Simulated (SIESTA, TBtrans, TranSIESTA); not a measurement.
# Au chain with one bond drawn out by 2.0 Å: electron transport, part 2 of 2

Aim: the current through Au chain with one bond drawn out by 2.0 Å as the bias grows, with the potential solved under bias. The current runs along the third cell vector; the first and last atoms are layers of the leads.

SIESTA 5.4.2, TranSIESTA 5.4.2 and TBtrans 5.4.2; PBE, numerical atomic orbitals (DZP), PseudoDojo norm-conserving files converted to PSML; Green functions with half-infinite leads (the session's first sound run).

So far, transmission at the Fermi level: step 4 (transmission at zero bias, case first run) 0.111; step 6 (bias 0.25 V) 0.152; step 8 (bias 0.5 V) 0.117; step 10 (bias 0.75 V) 0.110.

**11. Transmission and current under bias, bias 1 V**

The self-consistent run for this step, of the same form as before, is left out; it ended after 14 cycles with 0.0092 electron out of balance.

Contents of TBT.fdf:

```
TS.Voltage 1.0 eV
%block TBT.k
  1 0 0 0.0
  0 1 0 0.0
  0 0 1 0.0
%endblock TBT.k
%block TBT.Contour.line
  from -2.0125 eV to 2.0125 eV
  delta 0.025 eV
  method mid-rule
%endblock TBT.Contour.line
TBT.T.Bulk true
TBT.DOS.Gf true
TBT.T.Eig 3
TBT.Elecs.Eta 0.0001 eV
TBT.DOS.A true
TBT.Current.Orb true
%include DEV.fdf
```

Run with:

```sh
$ OMP_NUM_THREADS=1 mpirun -n 4 tbtrans TBT.fdf > main.tbt1.out
```

Elapsed: 1.8 s, on 4 MPI ranks of Arm Neoverse V1, shared host; peak memory 0.2 GiB.

One spin; bias 1 V. The transmission by energy, zero at the mean Fermi level:

```
energy (eV)  transmission
     -2.000       0.00585
     -1.800       0.00581
     -1.600       0.00518
     -1.400       0.00693
     -1.200        0.0160
     -1.000        0.0344
     -0.800        0.0414
     -0.600        0.0386
     -0.400        0.0544
     -0.200        0.0817
      0.000         0.102
      0.200         0.112
      0.375         0.123
      0.400         0.114
      0.600         0.111
      0.800         0.111
      1.000         0.112
      1.200         0.115
      1.400         0.118
      1.600         0.123
      1.800         0.128
      2.000         0.135
```

The current is 7.20 μA for both spins, so I/V is 0.0929 G0. TBtrans prints one spin, half of that.

**12. Transmission and current under bias, bias 1.25 V**

The self-consistent run for this step, of the same form as before, is left out; it ended after 13 cycles with 0.0088 electron out of balance.

TBT.fdf: that of step 11 with these lines changed.

```diff
@@ -1,2 +1,2 @@
-TS.Voltage 1.0 eV
+TS.Voltage 1.25 eV
 %block TBT.k
```

Run with:

```sh
$ OMP_NUM_THREADS=1 mpirun -n 4 tbtrans TBT.fdf > main.tbt1.25.out
```

Run time: 1.6 s. Hardware: 4 MPI ranks; peak memory 0.2 GiB.

One spin; bias 1.25 V. Table of transmission by energy, zero at the mean Fermi level:

energy (eV), transmission and a bar:
```
   -2.000      0.005 
   -1.800      0.005 
   -1.600      0.005 
   -1.400      0.010 #
   -1.200      0.026 #####
   -1.000      0.041 ########
   -0.800      0.044 #########
   -0.775      0.045 #########
   -0.725      0.044 #########
   -0.600      0.035 #######
   -0.400      0.028 #####
   -0.200      0.070 ###############
    0.000      0.093 ####################
    0.200      0.108 #######################
    0.400      0.116 #########################
    0.600      0.115 #########################
    0.800      0.114 #########################
    1.000      0.115 #########################
    1.200      0.117 ##########################
    1.400      0.120 ##########################
    1.600      0.124 ###########################
    1.800      0.130 ############################
    2.000      0.136 ##############################
```

The current is 8.04 μA for both spins, so I/V is 0.0830 G0. TBtrans prints one spin, half of that.

**13. Self-consistent junction under bias, bias 1.5 V**

This step: PBE, numerical atomic orbitals (DZP), PseudoDojo norm-conserving files converted to PSML; open system by non-equilibrium Green functions (TranSIESTA 5.4.2).

The bias moves on to 1.5 V from the last converged density.

Contents of DEV.fdf:

```
SystemLabel DEV
NumberOfAtoms 10
NumberOfSpecies 1
%block ChemicalSpeciesLabel
  1 79 Au
%endblock ChemicalSpeciesLabel
LatticeConstant 1.0 Ang
%block LatticeVectors
  9.000000 0.000000 0.000000
  0.000000 9.000000 0.000000
  0.000000 0.000000 28.000000
%endblock LatticeVectors
AtomicCoordinatesFormat Ang
%block AtomicCoordinatesAndAtomicSpecies
  4.500000 4.500000 1.300000 1
  4.500000 4.500000 3.900000 1
  4.500000 4.500000 6.500000 1
  4.500000 4.500000 9.100000 1
  4.500000 4.500000 11.700000 1
  4.500000 4.500000 16.300000 1
  4.500000 4.500000 18.900000 1
  4.500000 4.500000 21.500000 1
  4.500000 4.500000 24.100000 1
  4.500000 4.500000 26.700000 1
%endblock AtomicCoordinatesAndAtomicSpecies
XC.Functional GGA
XC.Authors PBE
PAO.BasisSize DZP
PAO.EnergyShift 0.01 Ry
PAO.SplitNorm 0.15
Mesh.Cutoff 300 Ry
ElectronicTemperature 300 K
Spin non-polarized
MaxSCFIterations 120
SCF.MustConverge true
SCF.DM.Tolerance 0.002
SCF.H.Tolerance 0.03 eV
TS.SCF.DM.Tolerance 0.0001
TS.SCF.H.Tolerance 3.675e-04 Ry
SCF.Mixer.Method Pulay
SCF.Mixer.Weight 0.1
SCF.Mixer.History 4
WriteMullikenPop 1
%block kgrid.MonkhorstPack
  1 0 0 0.0
  0 1 0 0.0
  0 0 6 0.0
%endblock kgrid.MonkhorstPack
%block TS.Elecs
  Left
  Right
%endblock TS.Elecs
%block TS.Elec.Left
  HS ELEC.TSHS
  chemical-potential Left
  semi-inf-direction -A3
  electrode-position 1
  bulk true
  Eta 0.0001 eV
  Out-of-core true
  tbt.Out-of-core false
%endblock TS.Elec.Left
%block TS.Elec.Right
  HS ELEC.TSHS
  chemical-potential Right
  semi-inf-direction +A3
  electrode-position end -1
  bulk true
  Eta 0.0001 eV
  Out-of-core true
  tbt.Out-of-core false
%endblock TS.Elec.Right
%block TS.ChemPots
  Left
  Right
%endblock TS.ChemPots
%block TS.ChemPot.Left
  mu V/2
  contour.eq
    begin
      C-Left
      T-Left
    end
%endblock TS.ChemPot.Left
%block TS.Contour.C-Left
  part circle
  from -130.0 eV + V/2 to -10 kT + V/2
  points 40
  method g-legendre
%endblock TS.Contour.C-Left
%block TS.Contour.T-Left
  part tail
  from prev to inf
  points 10
  method g-fermi
%endblock TS.Contour.T-Left
%block TS.ChemPot.Right
  mu -V/2
  contour.eq
    begin
      C-Right
      T-Right
    end
%endblock TS.ChemPot.Right
%block TS.Contour.C-Right
  part circle
  from -130.0 eV - V/2 to -10 kT - V/2
  points 40
  method g-legendre
%endblock TS.Contour.C-Right
%block TS.Contour.T-Right
  part tail
  from prev to inf
  points 10
  method g-fermi
%endblock TS.Contour.T-Right
TS.Elecs.Neglect.Principal true
TS.Contours.Eq.Pole 2.5 eV
%block TS.Contours.nEq
  neq
%endblock TS.Contours.nEq
%block TS.Contour.nEq.neq
  part line
  from -|V|/2 - 5 kT to |V|/2 + 5 kT
  delta 0.02 eV
  method mid-rule
%endblock TS.Contour.nEq.neq
SaveElectrostaticPotential true
DM.UseSaveDM true
SolutionMethod transiesta
TS.Voltage 1.5 eV
TS.SCF.dQ.Converge false
TS.Contours.nEq.Eta 0.005 eV
```

Run with:

```sh
$ OMP_NUM_THREADS=1 mpirun -n 4 siesta DEV.fdf > main.scf1.5.out
```

Wall time 11 s (4 MPI ranks); peak memory 0.94 GiB.

Electrostatic, mean over the points within 1.5 Å of the atoms' projections. Table of potential energy less that at 0 V, bias 1.5 V by z:

| z (Å) | potential energy less that at 0 V, bias 1.5 V (eV) |
| --- | --- |
| 0 | 0.750 |
| 1 | 0.734 |
| 2 | 0.717 |
| 3 | 0.702 |
| 4 | 0.688 |
| 5 | 0.680 |
| 6 | 0.685 |
| 7 | 0.716 |
| 8 | 0.698 |
| 9 | 0.605 |
| 10 | 0.620 |
| 11 | 0.701 |
| 12 | 0.738 |
| 13 | 0.480 |
| 14 | -0.0254 |
| 15 | -0.518 |
| 16 | -0.781 |
| 17 | -0.743 |
| 18 | -0.677 |
| 19 | -0.676 |
| 20 | -0.712 |
| 21 | -0.716 |
| 22 | -0.692 |
| 23 | -0.688 |
| 24 | -0.696 |
| 25 | -0.708 |
| 26 | -0.723 |
| 27 | -0.739 |

The open region is not held to a fixed charge; it ends 0.0088 electron over neutrality, which is small.

**14. Transmission and current under bias, bias 1.5 V**

This step: PBE, numerical atomic orbitals (DZP), PseudoDojo norm-conserving files converted to PSML; open system by non-equilibrium Green functions (TBtrans 5.4.2).

TBT.fdf: that of step 12 with these lines changed.

```diff
@@ -1,2 +1,2 @@
-TS.Voltage 1.25 eV
+TS.Voltage 1.5 eV
 %block TBT.k
```

Run with:

```sh
$ OMP_NUM_THREADS=1 mpirun -n 4 tbtrans TBT.fdf > main.tbt1.5.out
```

Run time: 1.6 s. Hardware: 4 MPI ranks; peak memory 0.2 GiB.

One spin; bias 1.5 V. Transmission against energy, zero at the mean Fermi level:

energy (eV), transmission and a bar:
```
   -2.000      0.005 
   -1.900      0.004 
   -1.800      0.004 
   -1.700      0.005 
   -1.600      0.007 #
   -1.500      0.010 #
   -1.400      0.017 ###
   -1.300      0.026 #####
   -1.200      0.036 #######
   -1.100      0.041 ########
   -1.000      0.044 #########
   -0.900      0.046 #########
   -0.850      0.047 ##########
   -0.800      0.041 ########
   -0.700      0.037 #######
   -0.600      0.035 #######
   -0.500      0.033 ######
   -0.400      0.031 ######
   -0.300      0.028 #####
   -0.200      0.059 ############
   -0.100      0.074 ################
    0.000      0.084 ##################
    0.100      0.094 ####################
    0.200      0.102 ######################
    0.300      0.108 #######################
    0.400      0.113 ########################
    0.500      0.117 #########################
    0.600      0.122 ##########################
    0.700      0.119 ##########################
    0.800      0.118 ##########################
    0.900      0.118 ##########################
    1.000      0.118 ##########################
    1.100      0.119 ##########################
    1.200      0.120 ##########################
    1.300      0.121 ##########################
    1.400      0.122 ###########################
    1.500      0.124 ###########################
    1.600      0.126 ###########################
    1.700      0.129 ############################
    1.800      0.131 #############################
    1.900      0.134 #############################
    2.000      0.138 ##############################
```

The current is 8.96 μA for both spins, so I/V is 0.0771 G0. TBtrans prints one spin, half of that.

**15. The series together**

The runs compared:

```csv
bias (V),"current (A, both spins)"
0.25,2.35e-6
0.5,4.44e-6
0.75,6.05e-6
1,7.20e-6
1.25,8.04e-6
1.5,8.96e-6
```

The runs together. Transmission against energy, zero at the mean Fermi level:

```
energy (eV)     0.25      0.5     0.75        1     1.25      1.5
     -2.000  0.00693  0.00672  0.00635  0.00585  0.00523  0.00451
     -1.800  0.00716  0.00690  0.00644  0.00581  0.00503  0.00407
     -1.600  0.00692  0.00658  0.00600  0.00518  0.00525  0.00650
     -1.400  0.00613  0.00568  0.00482  0.00693   0.0101   0.0166
     -1.200  0.00473  0.00649  0.00969   0.0160   0.0260   0.0356
     -1.000  0.00815   0.0139   0.0234   0.0344   0.0415   0.0438
     -0.800   0.0237   0.0277   0.0367   0.0414   0.0439   0.0409
     -0.600   0.0645   0.0567   0.0479   0.0386   0.0350   0.0347
     -0.400    0.118    0.119   0.0697   0.0544   0.0284   0.0306
     -0.375    0.124    0.207   0.0723   0.0578   0.0413   0.0301
     -0.250    0.406    0.106   0.0892   0.0751   0.0636   0.0465
     -0.200    0.126    0.109   0.0951   0.0817   0.0704   0.0594
      0.000    0.152    0.117    0.110    0.102   0.0932   0.0844
      0.200    0.105    0.108    0.119    0.112    0.108    0.102
      0.400    0.104    0.105    0.108    0.114    0.116    0.113
      0.600    0.104    0.105    0.107    0.111    0.115    0.122
      0.800    0.105    0.106    0.108    0.111    0.114    0.118
      1.000    0.107    0.108    0.110    0.112    0.115    0.118
      1.200    0.111    0.111    0.113    0.115    0.117    0.120
      1.400    0.115    0.115    0.117    0.118    0.120    0.122
      1.600    0.120    0.120    0.121    0.123    0.124    0.126
      1.800    0.126    0.127    0.127    0.128    0.130    0.131
      2.000    0.133    0.134    0.134    0.135    0.136    0.138
```

**16. Current against voltage, case first run**

This step: PBE, numerical atomic orbitals (DZP), PseudoDojo norm-conserving files converted to PSML; open system by non-equilibrium Green functions (SIESTA post-processed).

The currents of all voltages are gathered, beside the estimate that a fixed zero-bias T(E) would give.

Table of current through one cell, both spins by bias:

```
bias (V)  self-consistent (μA)  from the zero-bias transmission (μA)
   0.000                     0                                     0
   0.250                  2.35                                  2.65
   0.500                  4.44                                  5.51
   0.750                  6.05                                  7.84
   1.000                  7.20                                  9.94
   1.250                  8.04                                  11.7
   1.500                  8.96                                  13.1
```

**17. Self-consistent junction, 0 V: mesh = 200**

This step: PBE, numerical atomic orbitals (DZP), PseudoDojo norm-conserving files converted to PSML; open system by non-equilibrium Green functions (TranSIESTA 5.4.2).

Changed here: mesh cutoff 200 Ry. The real-space mesh must resolve the hardest pseudopotential. The electrode was run again at this level first.

DEV.fdf: that of step 13 with these lines changed.

```diff
@@ -30,6 +30,6 @@
 PAO.SplitNorm 0.15
-Mesh.Cutoff 300 Ry
+Mesh.Cutoff 200 Ry
 ElectronicTemperature 300 K
 Spin non-polarized
-MaxSCFIterations 120
+MaxSCFIterations 200
 SCF.MustConverge true
@@ -38,6 +38,6 @@
 TS.SCF.DM.Tolerance 0.0001
-TS.SCF.H.Tolerance 3.675e-04 Ry
+TS.SCF.H.Tolerance 2.205e-04 Ry
 SCF.Mixer.Method Pulay
 SCF.Mixer.Weight 0.1
-SCF.Mixer.History 4
+SCF.Mixer.History 10
 WriteMullikenPop 1
@@ -130,3 +130,3 @@
 SolutionMethod transiesta
-TS.Voltage 1.5 eV
+TS.Voltage 0 eV
 TS.SCF.dQ.Converge false
```

Run with:

```sh
$ OMP_NUM_THREADS=1 mpirun -n 4 siesta DEV.fdf > main.v0.scf0.out
```

Elapsed: 13 s, on 4 MPI ranks; peak memory 0.8 GiB.

Numbers from this step:

- excess charge of the open region: 0.0115 e

The open region is not held to a fixed charge; it ends 0.011 electron over neutrality, which is small.

**18. T(E) at 0 V: mesh = 200**

This step: PBE, numerical atomic orbitals (DZP), PseudoDojo norm-conserving files converted to PSML; open system by non-equilibrium Green functions (TBtrans 5.4.2).

TBT.fdf: that of step 14 with these lines changed.

```diff
@@ -1,2 +1,2 @@
-TS.Voltage 1.5 eV
+TS.Voltage 0 eV
 %block TBT.k
```

Run with:

```sh
$ OMP_NUM_THREADS=1 mpirun -n 4 tbtrans TBT.fdf > main.v0.tbt0.out
```

The job ended after 1.6 s (4 MPI ranks; peak memory 0.2 GiB).

Numbers from this step:

* transmission at the Fermi level: 0.1107
* conductance: 0.1152 G₀
* thermopower: 16.68 μV/K

One spin. Transmission against energy, zero at the Fermi level:

```
energy (eV)  transmission
     -2.000       0.00704
     -1.900       0.00721
     -1.800       0.00728
     -1.700       0.00723
     -1.600       0.00705
     -1.500       0.00673
     -1.400       0.00628
     -1.300       0.00569
     -1.200       0.00495
     -1.100       0.00404
     -1.000       0.00580
     -0.900        0.0114
     -0.800        0.0202
     -0.700        0.0371
     -0.600        0.0657
     -0.500        0.0989
     -0.400         0.124
     -0.300         0.139
     -0.200         0.154
     -0.125         0.533
     -0.100         0.133
      0.000         0.111
      0.100         0.106
      0.200         0.104
      0.300         0.103
      0.400         0.103
      0.500         0.103
      0.600         0.103
      0.700         0.104
      0.800         0.104
      0.900         0.106
      1.000         0.107
      1.100         0.108
      1.200         0.110
      1.300         0.112
      1.400         0.114
      1.500         0.117
      1.600         0.120
      1.700         0.123
      1.800         0.126
      1.900         0.129
      2.000         0.133
```

The conductance is 0.115 G0, within 0.5 % of that of the case first run. The thermopower is positive, since T(E) falls through the Fermi level.

**19. Current against voltage, case mesh cutoff 200 Ry**

This step: PBE, numerical atomic orbitals (DZP), PseudoDojo norm-conserving files converted to PSML; open system by non-equilibrium Green functions (SIESTA post-processed).

Table of current through one cell, both spins by bias:

```
bias (V)  self-consistent (μA)  from the zero-bias transmission (μA)
   0.000                     0                                     0
   0.250                  2.35                                  2.65
   0.500                  4.44                                  5.51
```

**20. Summary of results**

| Property | Result |
| --- | --- |
| conductance, first run | 0.115 G₀ |
| conductance, mesh cutoff 200 Ry | 0.115 G₀ |
| current at 1.5 V, first run | 8.96 μA |
| current at 0.5 V, mesh cutoff 200 Ry | 4.44 μA |

**Reading.** The junction conducts 0.115 G0 at zero bias and carries 8.96 μA at 1.5 V. In the case first run the junction passes 6.5 % of what the lead's channels allow (their thermal mean is 1.78). At 1.5 V the self-consistent current is 0.68 times what the zero-bias transmission gives. The geometry stands as built, unrelaxed; at zero bias the first case bears forces up to 0.66 eV/Å on atoms away from the electrode layers. A band edge of the lead lies within 0.04 eV of the Fermi level in the cases first run and mesh cutoff 200 Ry, so small shifts move those values. The leads are evenly spaced chains of single atoms, an idealisation: real ones can dimerise or buckle, and some carry moments. Spin-orbit coupling is left out. Of the session's 24 records, 7 are not shown: repeated electrode runs and relaxations, cycles of the same form as earlier ones, some side tests of settings, or summaries that rest on unsound runs.

[Logs are printed without paths, hosts, clocks, repeated set-up lines and the standing remarks that a program may print on its own settings, such as how far it seeks lower states.]

[Hosts, paths, dates, database ids (printed as entryN), source tags and the programs' standing remarks are cut or masked in the printed files.]
